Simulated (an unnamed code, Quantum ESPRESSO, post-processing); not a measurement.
# Thickness dependence of honeycomb AlAs, part 5 of 8

What does each added layer of honeycomb AlAs bring in screening, and what does it do to the gap?

Quantum ESPRESSO 7.5; plane-wave DFT, PBE, GBRV ultrasoft pseudopotentials; geometry by the unnamed code with PAW datasets.

So far. Step 7 (Band structure, 1 layer: no field): Along this path the valence top lies at K and the conduction bottom at Γ. Step 13 (Potential by pp.x, 2 layers): The slope in the vacuum is 0.100 eV/Å for an applied 0.10 V/Å, as it should be.

### 14. Bands along a path, 2 layers: no field

The input, n2.f0.bands.in:

```
&control
  prefix = 'n2.f0.bands'
  outdir = './out'
  pseudo_dir = './pseudo'
  calculation = 'bands'
  tefield = .true.
  dipfield = .true.
/
&system
  ibrav = 0
  nat = 4
  ntyp = 2
  ecutwfc = 40
  ecutrho = 200
  occupations = 'smearing'
  smearing = 'fd'
  degauss = 0.004
  edir = 3
  emaxpos = 0.97
  eopreg = 0.04
  eamp = 0.0
  nbnd = 12
/
&electrons
  conv_thr = 1e-07
  mixing_beta = 0.4
  electron_maxstep = 120
  mixing_mode = 'local-TF'
/
ATOMIC_SPECIES
  As  74.9216  as_pbe_v1.uspp.F.UPF
  Al  26.9815  al_pbe_v1.uspp.F.UPF
CELL_PARAMETERS angstrom
  4.00081986397718 0.00000000000000 0.00000000000000
  -2.00040993198859 3.46481163816964 -0.00000000000000
  0.00000000000000 -0.00000000000000 21.30000000000000
ATOMIC_POSITIONS crystal
  As  0.666666666667 0.333333333333 0.417994791807
  Al  0.333333333333 0.666666666667 0.458169011528
  As  0.333333333333 0.666666666667 0.582005571422
  Al  0.666666666667 0.333333333333 0.541830625244
K_POINTS crystal_b
4
  0.0000000000 0.0000000000 0.0000000000 12
  0.5000000000 0.0000000000 0.0000000000 12
  0.3333333333 0.3333333333 0.0000000000 12
  0.0000000000 0.0000000000 0.0000000000 1
```

Started as:

```
$ cp -r out/n2.f0.save out/n2.f0.bands.save
$ cp out/n2.f0.xml out/n2.f0.bands.xml
$ OMP_NUM_THREADS=1 mpirun -n 2 pw.x -nk 2 -in n2.f0.bands.in > n2.f0.bands.out
```

The log of the run:

```text
[banner, memory and clock lines left out]
Program PWSCF v.7.5 starts

          URL

     Presently no symmetry can be used with electric field

     Atomic positions and unit cell read from directory:
     ./out/n2.f0.bands.save/

     G-vector sticks info

     bravais-lattice index     =            0
     lattice parameter (alat)  =       7.5605  a.u.
     unit-cell volume          =    1992.5298 (a.u.)^3
     number of atoms/cell      =            4
     number of atomic types    =            2
     number of electrons       =        16.00
     number of Kohn-Sham states=           12
     kinetic-energy cutoff     =      40.0000  Ry
     charge density cutoff     =     200.0000  Ry
     Exchange-correlation= SLA  PW   PBE  PBE
                           (   1   4   3   4   0   0   0)

     celldm(1)=   7.560454  celldm(2)=   0.000000  celldm(3)=   0.000000
     celldm(4)=   0.000000  celldm(5)=   0.000000  celldm(6)=   0.000000

     crystal axes: (cart. coord. in units of alat)
               a(1) = (   1.000000   0.000000   0.000000 )
               a(2) = (  -0.500000   0.866025  -0.000000 )
               a(3) = (   0.000000  -0.000000   5.323909 )

     reciprocal axes: (cart. coord. in units 2 pi/alat)
               b(1) = (  1.000000  0.577350  0.000000 )
               b(2) = ( -0.000000  1.154701  0.000000 )
               b(3) = ( -0.000000  0.000000  0.187832 )

     PseudoPot. # 1 for As read from file:
     ./pseudo/as_pbe_v1.uspp.F.UPF
     Pseudo is Ultrasoft + core correction, Zval =  5.0
     Generated by new atomic code, or converted to UPF format
     Using radial grid of  875 points,  6 beta functions with:
                l(1) =   0
                l(2) =   0
                l(3) =   1
                l(4) =   1
                l(5) =   2
                l(6) =   2
     Q(r) pseudized with  8 coefficients,  rinner =    1.300   1.300   1.300
                                                       1.300   1.300

     PseudoPot. # 2 for Al read from file:
     ./pseudo/al_pbe_v1.uspp.F.UPF
     Pseudo is Ultrasoft + core correction, Zval =  3.0
     Generated by new atomic code, or converted to UPF format
     Using radial grid of  893 points,  3 beta functions with:
                l(1) =   0
                l(2) =   1
                l(3) =   2
     Q(r) pseudized with  8 coefficients,  rinner =    0.900   0.900   0.900
                                                       0.900   0.900

     atomic species   valence    mass     pseudopotential
     As                5.00    74.92160     As( 1.00)
     Al                3.00    26.98150     Al( 1.00)

     No symmetry found

   Cartesian axes

     site n.     atom                  positions (alat units)
         1        As     tau(   1) = (   0.5000000   0.2886751   2.2253661  )
         2        Al     tau(   2) = (  -0.0000000   0.5773503   2.4392500  )
         3        As     tau(   3) = (  -0.0000000   0.5773503   3.0985446  )
         4        Al     tau(   4) = (   0.5000000   0.2886751   2.8846568  )

     number of k points=    37  Fermi-Dirac smearing, width (Ry)=  0.0040
                       cart. coord. in units 2pi/alat
        k(    1) = (   0.0000000   0.0000000   0.0000000), wk =   0.0540541
        k(    2) = (   0.0416667   0.0240563   0.0000000), wk =   0.0540541
        k(    3) = (   0.0833333   0.0481125   0.0000000), wk =   0.0540541
        k(    4) = (   0.1250000   0.0721688   0.0000000), wk =   0.0540541
        k(    5) = (   0.1666667   0.0962250   0.0000000), wk =   0.0540541
        k(    6) = (   0.2083333   0.1202813   0.0000000), wk =   0.0540541
        k(    7) = (   0.2500000   0.1443376   0.0000000), wk =   0.0540541
        k(    8) = (   0.2916667   0.1683938   0.0000000), wk =   0.0540541
        k(    9) = (   0.3333333   0.1924501   0.0000000), wk =   0.0540541
        k(   10) = (   0.3750000   0.2165064   0.0000000), wk =   0.0540541
        k(   11) = (   0.4166667   0.2405626   0.0000000), wk =   0.0540541
        k(   12) = (   0.4583333   0.2646189   0.0000000), wk =   0.0540541
        k(   13) = (   0.5000000   0.2886751   0.0000000), wk =   0.0540541
        k(   14) = (   0.4861111   0.3127314   0.0000000), wk =   0.0540541
        k(   15) = (   0.4722222   0.3367877   0.0000000), wk =   0.0540541
        k(   16) = (   0.4583333   0.3608439   0.0000000), wk =   0.0540541
        k(   17) = (   0.4444444   0.3849002   0.0000000), wk =   0.0540541
        k(   18) = (   0.4305556   0.4089564   0.0000000), wk =   0.0540541
        k(   19) = (   0.4166667   0.4330127   0.0000000), wk =   0.0540541
        k(   20) = (   0.4027778   0.4570690   0.0000000), wk =   0.0540541
        k(   21) = (   0.3888889   0.4811252   0.0000000), wk =   0.0540541
        k(   22) = (   0.3750000   0.5051815   0.0000000), wk =   0.0540541
        k(   23) = (   0.3611111   0.5292377   0.0000000), wk =   0.0540541
        k(   24) = (   0.3472222   0.5532940   0.0000000), wk =   0.0540541
        k(   25) = (   0.3333333   0.5773503   0.0000000), wk =   0.0540541
        k(   26) = (   0.3055556   0.5292377   0.0000000), wk =   0.0540541
        k(   27) = (   0.2777778   0.4811252   0.0000000), wk =   0.0540541
        k(   28) = (   0.2500000   0.4330127   0.0000000), wk =   0.0540541
        k(   29) = (   0.2222222   0.3849002   0.0000000), wk =   0.0540541
        k(   30) = (   0.1944444   0.3367877   0.0000000), wk =   0.0540541
        k(   31) = (   0.1666667   0.2886751   0.0000000), wk =   0.0540541
        k(   32) = (   0.1388889   0.2405626   0.0000000), wk =   0.0540541
        k(   33) = (   0.1111111   0.1924501   0.0000000), wk =   0.0540541
        k(   34) = (   0.0833333   0.1443376   0.0000000), wk =   0.0540541
        k(   35) = (   0.0555556   0.0962250   0.0000000), wk =   0.0540541
        k(   36) = (   0.0277778   0.0481125   0.0000000), wk =   0.0540541
        k(   37) = (   0.0000000   0.0000000   0.0000000), wk =   0.0540541

     Dense  grid:    94993 G-vectors     FFT dimensions: (  36,  36, 192)

     Smooth grid:    68155 G-vectors     FFT dimensions: (  32,  32, 180)

     The potential is recalculated from file :
     ./out/n2.f0.bands.save/charge-density

     negative rho (up, down):  3.694E-04 0.000E+00

     Adding external electric field

     Computed dipole along edir(3) :
        Dipole               -0.0000 Ry au,         -0.0000 Debye
        Dipole field         -0.0000 Ry au,

        Potential amp.        0.0000 Ry
        Total length         38.6411 bohr

     Starting wfcs are   16 randomized atomic wfcs

     Band Structure Calculation
     Davidson diagonalization with overlap

     ethr =  6.25E-10,  avg # of iterations = 46.8

     End of band structure calculation

          k = 0.0000 0.0000 0.0000 (  8583 PWs)   bands (ev):

   -14.1007 -12.8563  -6.8007  -3.2186  -3.2186  -3.0581  -2.1928  -2.1928
    -0.7853   0.4772   1.7976   1.7976

          k = 0.0417 0.0241 0.0000 (  8581 PWs)   bands (ev):

   -14.0850 -12.8443  -6.7891  -3.4677  -3.2540  -2.9830  -2.3460  -2.2111
    -0.6185   0.6238   1.7325   1.8598

          k = 0.0833 0.0481 0.0000 (  8539 PWs)   bands (ev):

   -14.0382 -12.8086  -6.7556  -3.9394  -3.3523  -2.9287  -2.7215  -2.2655
    -0.2465   0.9541   1.6287   1.9604

          k = 0.1250 0.0722 0.0000 (  8531 PWs)   bands (ev):

   -13.9610 -12.7509  -6.7041  -4.4930  -3.4946  -3.2005  -2.8813  -2.3532
     0.0847   1.2634   1.6061   2.0293

          k = 0.1667 0.0962 0.0000 (  8543 PWs)   bands (ev):

   -13.8550 -12.6739  -6.6429  -5.0655  -3.6894  -3.6604  -2.8461  -2.4660
     0.1671   1.3553   1.6972   2.1618

          k = 0.2083 0.1203 0.0000 (  8539 PWs)   bands (ev):

   -13.7225 -12.5818  -6.5883  -5.6229  -4.1461  -3.8325  -2.8205  -2.5929
     0.0404   1.1683   1.8238   2.3768

          k = 0.2500 0.1443 0.0000 (  8539 PWs)   bands (ev):

   -13.5669 -12.4808  -6.5747  -6.1371  -4.5253  -3.9984  -2.8167  -2.7226
    -0.1608   0.9270   1.8519   2.3656

          k = 0.2917 0.1684 0.0000 (  8535 PWs)   bands (ev):

   -13.3931 -12.3790  -6.7192  -6.5121  -4.7784  -4.1492  -2.8484  -2.8456
    -0.3718   0.7255   1.7386   2.3759

          k = 0.3333 0.1925 0.0000 (  8523 PWs)   bands (ev):

   -13.2086 -12.2872  -7.0816  -6.6942  -4.8764  -4.2789  -2.9545  -2.9253
    -0.5656   0.5982   1.5633   2.3663

          k = 0.3750 0.2165 0.0000 (  8489 PWs)   bands (ev):

   -13.0240 -12.2168  -7.4080  -6.8934  -4.8440  -4.3832  -3.0462  -3.0440
    -0.7278   0.5549   1.3863   2.2884

          k = 0.4167 0.2406 0.0000 (  8508 PWs)   bands (ev):

   -12.8559 -12.1769  -7.6487  -7.0876  -4.7407  -4.4595  -3.1918  -3.1103
    -0.8485   0.5848   1.2263   2.1714

          k = 0.4583 0.2646 0.0000 (  8502 PWs)   bands (ev):

   -12.7300 -12.1661  -7.7933  -7.2277  -4.6321  -4.5059  -3.3207  -3.1510
    -0.9224   0.6569   1.0935   2.0718

          k = 0.5000 0.2887 0.0000 (  8482 PWs)   bands (ev):

   -12.6811 -12.1673  -7.8411  -7.2787  -4.5843  -4.5214  -3.3748  -3.1648
    -0.9472   0.7038   1.0301   2.0332

          k = 0.4861 0.3127 0.0000 (  8496 PWs)   bands (ev):

   -12.6773 -12.1665  -7.8358  -7.2771  -4.5802  -4.5672  -3.3733  -3.1980
    -0.8878   0.7108   1.0782   2.0396

          k = 0.4722 0.3368 0.0000 (  8510 PWs)   bands (ev):

   -12.6658 -12.1641  -7.8203  -7.2726  -4.6941  -4.5680  -3.3707  -3.2919
    -0.7189   0.7322   1.2137   2.0622

          k = 0.4583 0.3608 0.0000 (  8508 PWs)   bands (ev):

   -12.6469 -12.1607  -7.7946  -7.2657  -4.8787  -4.5488  -3.4309  -3.3707
    -0.4636   0.7706   1.4082   2.1144

          k = 0.4444 0.3849 0.0000 (  8498 PWs)   bands (ev):

   -12.6210 -12.1568  -7.7592  -7.2574  -5.0965  -4.5246  -3.5955  -3.3761
    -0.1520   0.8323   1.6063   2.2338

          k = 0.4306 0.4090 0.0000 (  8504 PWs)   bands (ev):

   -12.5885 -12.1534  -7.7148  -7.2492  -5.3280  -4.5000  -3.7645  -3.3885
     0.1754   0.9362   1.7394   2.1085

          k = 0.4167 0.4330 0.0000 (  8492 PWs)   bands (ev):

   -12.5502 -12.1516  -7.6624  -7.2429  -5.5583  -4.4851  -3.9140  -3.4094
     0.4538   1.1234   1.7989   1.9328

          k = 0.4028 0.4571 0.0000 (  8480 PWs)   bands (ev):

   -12.5068 -12.1527  -7.6037  -7.2406  -5.7764  -4.4986  -4.0143  -3.4400
     0.6278   1.3905   1.8155   1.8420

          k = 0.3889 0.4811 0.0000 (  8484 PWs)   bands (ev):

   -12.4595 -12.1584  -7.5410  -7.2442  -5.9726  -4.5530  -4.0438  -3.4818
     0.7190   1.4971   1.8065   2.0543

          k = 0.3750 0.5052 0.0000 (  8478 PWs)   bands (ev):

   -12.4096 -12.1704  -7.4776  -7.2553  -6.1384  -4.6294  -4.0149  -3.5360
     0.7607   1.4733   1.7775   2.5055

          k = 0.3611 0.5292 0.0000 (  8490 PWs)   bands (ev):

   -12.3585 -12.1903  -7.4184  -7.2746  -6.2651  -4.6988  -3.9522  -3.6033
     0.7697   1.4744   1.7306   3.0215

          k = 0.3472 0.5533 0.0000 (  8496 PWs)   bands (ev):

   -12.3080 -12.2197  -7.3685  -7.3009  -6.3443  -4.7447  -3.8703  -3.6837
     0.7629   1.5163   1.6670   3.5650

          k = 0.3333 0.5774 0.0000 (  8502 PWs)   bands (ev):

   -12.2601 -12.2600  -7.3313  -7.3312  -6.3709  -4.7604  -3.7765  -3.7764
     0.7576   1.5890   1.5891   4.1271

          k = 0.3056 0.5292 0.0000 (  8484 PWs)   bands (ev):

   -12.3759 -12.1800  -7.3850  -7.2811  -6.2771  -4.6998  -3.9912  -3.5676
     0.7926   1.4040   1.7857   3.5762

          k = 0.2778 0.4811 0.0000 (  8498 PWs)   bands (ev):

   -12.5378 -12.1345  -7.3910  -7.2094  -6.0483  -4.5334  -4.2242  -3.3486
     0.9051   1.2124   2.0056   3.0705

          k = 0.2500 0.4330 0.0000 (  8508 PWs)   bands (ev):

   -12.7365 -12.1348  -7.3096  -7.0776  -5.7511  -4.4398  -4.2886  -3.1404
     1.0566   1.0748   2.2032   2.5974

          k = 0.2222 0.3849 0.0000 (  8492 PWs)   bands (ev):

   -12.9572 -12.1829  -7.1189  -6.8946  -5.4351  -4.5834  -3.9911  -2.9655
     0.9743   1.2452   2.1701   2.3195

          k = 0.1944 0.3368 0.0000 (  8525 PWs)   bands (ev):

   -13.1840 -12.2703  -6.8150  -6.7068  -5.1575  -4.5638  -3.6637  -2.8431
     0.9891   1.3290   1.7919   2.3202

          k = 0.1667 0.2887 0.0000 (  8529 PWs)   bands (ev):

   -13.4030 -12.3823  -6.5824  -6.4067  -4.9153  -4.3360  -3.3288  -2.7808
     1.0841   1.3104   1.4816   2.2155

          k = 0.1389 0.2406 0.0000 (  8523 PWs)   bands (ev):

   -13.6030 -12.5028  -6.5581  -5.9090  -4.5909  -4.0074  -3.0122  -2.7676
     1.0220   1.2785   1.4461   2.0219

          k = 0.1111 0.1925 0.0000 (  8547 PWs)   bands (ev):

   -13.7757 -12.6180  -6.6047  -5.3401  -4.1655  -3.6588  -2.8296  -2.6924
     0.7295   1.3002   1.6958   1.7800

          k = 0.0833 0.1443 0.0000 (  8547 PWs)   bands (ev):

   -13.9152 -12.7173  -6.6759  -4.7229  -3.7312  -3.2845  -2.8610  -2.4752
     0.3562   1.3861   1.4864   1.9960

          k = 0.0556 0.0962 0.0000 (  8547 PWs)   bands (ev):

   -14.0175 -12.7930  -6.7413  -4.0942  -3.4258  -2.9107  -2.8308  -2.3122
    -0.1052   1.0749   1.5576   2.0022

          k = 0.0278 0.0481 0.0000 (  8569 PWs)   bands (ev):

   -14.0798 -12.8403  -6.7853  -3.5302  -3.2676  -2.9720  -2.3906  -2.2196
    -0.5682   0.6682   1.7140   1.8830

          k = 0.0000 0.0000 0.0000 (  8583 PWs)   bands (ev):

   -14.1007 -12.8563  -6.8007  -3.2186  -3.2186  -3.0581  -2.1928  -2.1928
    -0.7853   0.4772   1.7976   1.7976

     XML data file, pseudopotentials, collected wavefunctions

```

Numbers from this step:

* dipole along the normal: 0 e·Å
* valence top, on the run's zero: -2.193 eV
* conduction bottom, on the run's zero: -0.9472 eV

Band numbers count within the set of bands kept for display. Electronic bands along the path, in eV, zero at the highest filled level of the SCF mesh; v1 is the highest filled band, c1 the lowest empty one:

```tsv
point	v4	v3	v2	v1	c1	c2	c3	c4
Γ	-1.03	-0.87	0.00	0.00	1.41	2.67	3.99	3.99
halfway	-2.33	-1.81	-0.62	-0.53	2.03	3.12	4.04	4.56
M	-2.39	-2.33	-1.18	-0.97	1.25	2.90	3.22	4.23
halfway	-3.37	-2.29	-1.72	-1.22	2.65	3.32	3.99	4.13
K	-4.18	-2.57	-1.58	-1.58	2.95	3.78	3.78	6.32
halfway	-2.72	-2.14	-1.14	-0.59	3.28	3.50	3.67	4.41
Γ	-1.03	-0.87	0.00	0.00	1.41	2.67	3.99	3.99
```

The electronic bands as a text plot (rows in eV, shown from -5.6 to 4.0 only):

```
    3.8 | +++++++   +++++       +++ ++++++++        ++++++++++++
    3.4 |    +++++       +++++++   +        ++++++++++++++  ++
    3.0 | +++     ++++++ ++++++++++ ++++++++++  ++      ++    ++
    2.6 |+              +          +                      ++    +
    2.2 |    +++++++             ++                         ++
    1.8 | +++       ++++        +                             ++
    1.4 |+              ++++++++                                +
    1.0 |
    0.6 |
    0.2 |***                                                  ***
   -0.2 | ********                                        ******
   -0.6 | **************                        ****************
   -1.0 |******         ************        ****    **    *******
   -1.4 | ** ****                ** ********      **    ****  **
   -1.8 |   *    *****             ****** ****  **    ****  **
   -2.2 |    **   **  *****************     ************
   -2.6 |           *******    **      *****        **    **
   -3.0 |      **                **             ****    **
   -3.4 |        *                 **         **
   -3.8 |         **                 **     **        **
   -4.2 |        *****                 *****        ******
   -4.6 |********   *****                       ****      *******
   -5.0 |             ****************************
   -5.4 |                **************
         Γ                   M           K                      Γ
```

Along this path the valence top lies at Γ and the conduction bottom at M.

### 15. Polarisability from the dipole between 0 and 0.1 V/A, 2 layers

Numbers from this step:

```
polarisability a cell      : 6.377 Å³
sheet polarisability 4πα/A : 5.781 Å
```

Table of change of the potential energy, second field less first by z:

```tsv
z (Å)	change of the potential energy, second field less first (eV)
0.0	-0.387
0.5	-0.725
1.0	-0.675
1.5	-0.625
2.0	-0.575
2.5	-0.525
3.0	-0.475
3.5	-0.425
4.0	-0.375
4.5	-0.325
5.0	-0.275
5.5	-0.225
6.0	-0.176
6.5	-0.128
7.0	-0.0832
7.5	-0.0454
8.0	-0.0205
8.5	-0.0101
9.0	-0.00705
9.5	-0.00617
10.0	-0.00548
10.5	-0.00165
11.0	0.00361
11.5	0.00592
12.0	0.00637
12.5	0.00787
13.0	0.0131
13.5	0.0292
14.0	0.0603
14.5	0.102
15.0	0.149
15.5	0.198
16.0	0.247
16.5	0.297
17.0	0.347
17.5	0.397
18.0	0.447
18.5	0.497
19.0	0.547
19.5	0.597
20.0	0.647
20.5	0.697
21.0	0.129
```

[end of part 5 of 8]

[Logs are printed without paths, hosts, clocks, repeated set-up lines and the standing remarks that a program may print on its own settings, such as how far it seeks lower states.]

[Hosts, paths, dates, database ids (printed as entryN), source tags and the programs' standing remarks are cut or masked in the printed files.]

[Maps of the electrostatic potential energy from the unnamed code leave out the sawtooth potential of an applied field or a dipole correction, so their vacuum need not be flat; planar profiles and work functions include it.]
